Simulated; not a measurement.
## ScAs (model cell, started as CsCl type), mode at q = (0, 0, -0.5) of 139.4i cm⁻¹, pattern of space group no. 63: energy from the parent against largest atomic shift, fitted and tested on a withheld row

System: ScAs (model cell, started as CsCl type), mode at q = (0, 0, -0.5) of 139.4i cm⁻¹, pattern of space group no. 63, 2 Sc and 2 As in the cell. Cell as run: a = 3.390, b = 3.390, c = 6.780 Å, angles 90.0, 90.0, 90.0°, 4 atoms. From the study “What ScAs (model cell, started as CsCl type) distorts into”.

Method: DFT PBE, scalar-relativistic, plane waves, PAW; PAW set soft_1. Settings shared by all rows: cutoff 420 eV, Methfessel-Paxton occupations, smearing width 0.2 eV. Each path keeps the symmetry of its pattern, so a lower phase may lie along a pattern not tried. The starting cell was built on a prototype and not taken from a measurement, so the phase need not exist.

The table, with one value held back:

```csv
largest atomic shift (Å),energy from the parent (meV/atom)
0,0.0
0.04,-1.3
0.08,-4.8
0.14,-12.1
0.22,?
0.32,-26.7
0.45,-7.1
0.6,81.1
```

What energy from the parent should the row at largest atomic shift = 0.22 Å hold? Fit a suitable law to the other rows.

**Law.** Measured from the parent, where it is zero, the energy is expanded in even powers of the amplitude, as for a mode whose two signs are alike. In symbols, E = c2 u² + c4 u⁴ + c6 u⁶, with energy from the parent in meV/atom.

**Fit.** Least squares on 6 rows gives c2 = -577.241, c4 = 3278.83 and c6 = -2916.69.

```csv
largest atomic shift (Å),computed,fit,computed − fit
0.04,-1.3,-0.92,-0.38
0.08,-4.8,-3.56,-1.24
0.14,-12.1,-10.08,-2.02
0.32,-26.7,-27.86,1.16
0.45,-7.1,-6.66,-0.44
0.6,81.1,81.05,0.05
```

The quadratic term is negative, so the parent is unstable along this mode; the fit's minimum lies at u = 0.319 Å, 27.9 meV/atom down.

**Prediction.** At largest atomic shift = 0.22 Å the law predicts -20.59 meV/atom. The computed value is -21.7 meV/atom, 1.11 below the prediction (5.4 % of it). The row lies between fitted rows, so this is an interpolation. The miss is about equal to the rms residual of the fit, 1.10.

Wall times in the study that this comes from, which may hold more runs than are used here (PBE, ScAs, cutoff 420 eV), all on 4 threads of Arm Neoverse V2, shared host:

| run | atoms | k-mesh | q-mesh | runs | wall time |
| --- | --- | --- | --- | --- | --- |
| SCF | 2 | 6×6×6 | – | 1 | 0.32 s |
| cell relaxation | 2 | 12×12×12 | – | 2 | 1.6 to 3.9 s each |
| DFPT phonons | 2 | 12×12×12 | – | 1 | 7.4 s |
| DFPT phonons | 2 | 12×12×12 | 4×4×4 | 1 | 3.6 min |
| SCF | 4 | 12×12×6 | – | 8 | 3 to 5.9 s each |

[Logs are printed without paths, hosts, clocks, repeated set-up lines and the standing remarks that a program may print on its own settings, such as how far it seeks lower states.]

[Hosts, paths, dates, database ids (printed as entryN), source tags and the programs' standing remarks are cut or masked in the printed files.]
